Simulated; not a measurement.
```xyz
3
Lattice="3.111 0.000 0.000 -1.556 2.695 0.000 0.000 0.000 5.073" Properties=species:S:1:pos:R:3 pbc="T T T" subject="A hypothetical structure for TlB2" method="DFT, PBE, plane-wave PAW, files of the set soft_1, scalar-relativistic, no spin, cell and ions relaxed at zero pressure; PAW set soft_1" program="unnamed code" settings="cutoff 420 eV, 8×8×8 k-mesh, Fermi-Dirac occupations, smearing width 0.05 eV, PAW set soft 1" cost="1 run, 10 s in all on 4 threads of Arm Neoverse V2, shared host (the runs of this entry)" notes="Spin-orbit coupling is left out, which can matter for elements this heavy." space_group_relaxed="P6/mmm" conventional_cell="a = 3.111, b = 3.111, c = 5.073 Å; α = 90.0°, β = 90.0°, γ = 120.0°" volume_per_atom="14.18 Å³ (guess 14.14)"
Tl    0.000    0.000    0.000
B     1.556    0.898    2.536
B     0.000    1.796    2.536
```

[Logs are printed without paths, hosts, clocks, repeated set-up lines and the standing remarks that a program may print on its own settings, such as how far it seeks lower states.]

[Hosts, paths, dates, database ids (printed as entryN), source tags and the programs' standing remarks are cut or masked in the printed files.]
